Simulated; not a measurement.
Consider TePb, space group Fm-3m.

```
Pb Te
1.0
     0.00000    3.26804    3.26804
     3.26804    0.00000    3.26804
     3.26804    3.26804    0.00000
Pb Te
1 1
Direct
  0.00000 0.00000 0.00000
  0.50000 0.50000 0.50000
```

Computed with an electronic-structure code: DFT r2SCAN, scalar-relativistic, plane waves, PAW; PAW set soft_1. Run with cutoff 500 eV, 6×6×6 k-mesh, Gaussian occupations, smearing width 0.01 eV, band mesh 16×16×16, PAW set soft 1. Semilocal functionals usually give gaps that are too small, and light masses that are too light along with them. Spin–orbit coupling is left out, which can shift and split bands of the heavier elements.

Question: Predict the electronic bands.

The 30 valence electrons fill 15 bands exactly, which allows a gap. On this path the gap is direct, 1.10 eV, with the valence top at L and the conduction bottom at L.

The electronic bands at the labelled points (eV, zero at the Fermi level of the run; v1 is the highest filled band, c1 the lowest empty one):

```
    point     v3     v2     v1    c1    c2    c3    c4
        Γ  -1.90  -1.90  -1.90  3.77  3.77  3.77  5.74
  halfway  -2.68  -2.68  -1.89  2.24  3.98  4.20  4.20
        X  -4.96  -3.31  -3.31  3.19  5.16  5.16  6.43
  halfway  -4.86  -3.18  -3.10  3.48  4.58  4.76  6.22
        U  -4.58  -2.81  -2.57  3.30  3.43  5.00  5.68
jump to K  -4.58  -2.81  -2.57  3.30  3.43  5.00  5.68
  halfway  -2.97  -1.33  -0.70  1.10  1.32  3.98  5.97
        Γ  -1.90  -1.90  -1.90  3.77  3.77  3.77  5.74
  halfway  -1.74  -1.74  -1.18  1.87  2.14  2.14  5.88
        L  -1.45  -1.45  -0.55  0.55  0.97  0.97  8.35
  halfway  -3.25  -3.05  -1.02  1.07  3.27  3.67  6.74
        W  -4.26  -4.26  -0.93  1.39  5.03  5.03  6.64
  halfway  -4.77  -3.63  -2.37  3.35  3.79  5.49  6.02
        X  -4.96  -3.31  -3.31  3.19  5.16  5.16  6.43
```

The electronic bands as a text plot (rows in eV, shown from -5.0 to 4.2 only):

```
    4.0 |    +++                +                      +      +
    3.6 |++++   ++     +++       ++++++++             +      ++
    3.2 | +       +++++   +          +   ++           +      + ++
    2.9 |                                ++          +
    2.5 |                  +       ++      +         +
    2.1 |  ++ ++                            +       +       +
    1.7 |                   ++   ++         +++     +      +
    1.3 |    +                +++            +++  ++   ++++
    1.0 |                       +              ++++++++
    0.6 |                                       ++++
    0.2 |
   -0.2 |
   -0.6 |                       *               **
   -1.0 |  ***                ** **          ***  **********
   -1.3 |                   *********      **   **          *
   -1.7 |**   **                   *************  **
   -2.1 | ***              ***     ***              *
   -2.5 |    *            **     **                  *       *
   -2.9 |     ****      ***     *                    *        *
   -3.2 |         *******     **                      *        **
   -3.6 |                                              *     **
   -4.0 |         *         **                          ** **
   -4.4 |                  *                              ***
   -4.8 |          ********                                  ****
         Γ           X  U|K            Γ         L        W     X
```

Measured cost of this study's runs, whether or not they are used above (TePb, 2 atoms, k-mesh 6×6×6), all on 4 threads of Intel Xeon at 2.50GHz (Skylake/Cascade Lake), shared host:

| run | level | cutoff | dense mesh | runs | wall time |
| --- | --- | --- | --- | --- | --- |
| SCF | r2SCAN | 500 eV | – | 1 | 4 s |
| cell relaxation | r2SCAN | 500 eV | – | 2 | 9.4 to 15 s each |
| SCF, dense-mesh levels and bands, from a saved state | r2SCAN | 500 eV | 16×16×16 | 1 | 11 s |
| SCF and states at listed k-points, from a saved state | r2SCAN | 500 eV | – | 2 | 4 to 11 s each |
| SCF | r2SCAN, spin-orbit | 500 eV | – | 1 | 16 s |
| SCF, dense-mesh levels and bands, from a saved state | r2SCAN, spin-orbit | 500 eV | 16×16×16 | 1 | 81 s |
| SCF and states at listed k-points, from a saved state | r2SCAN, spin-orbit | 500 eV | – | 3 | 18 to 72 s each |
| SCF | PBEsol | 420 eV | – | 1 | 1.7 s |
| SCF, dense-mesh levels and bands, from a saved state | PBEsol | 420 eV | 18×18×18 | 1 | 7.8 s |
| SCF and states at listed k-points, from a saved state | PBEsol | 420 eV | – | 3 | 2.4 to 5.6 s each |

Each time is that of one step. Some steps read the files of earlier runs, which need not all be listed here.

[Launcher and loader lines and one remark on files are left out of these logs.]

[Logs are printed without paths, hosts, clocks, repeated set-up lines and the standing remarks that a program may print on its own settings, such as how far it seeks lower states.]

[Hosts, paths, dates, database ids (printed as entryN), source tags and the programs' standing remarks are cut or masked in the printed files.]
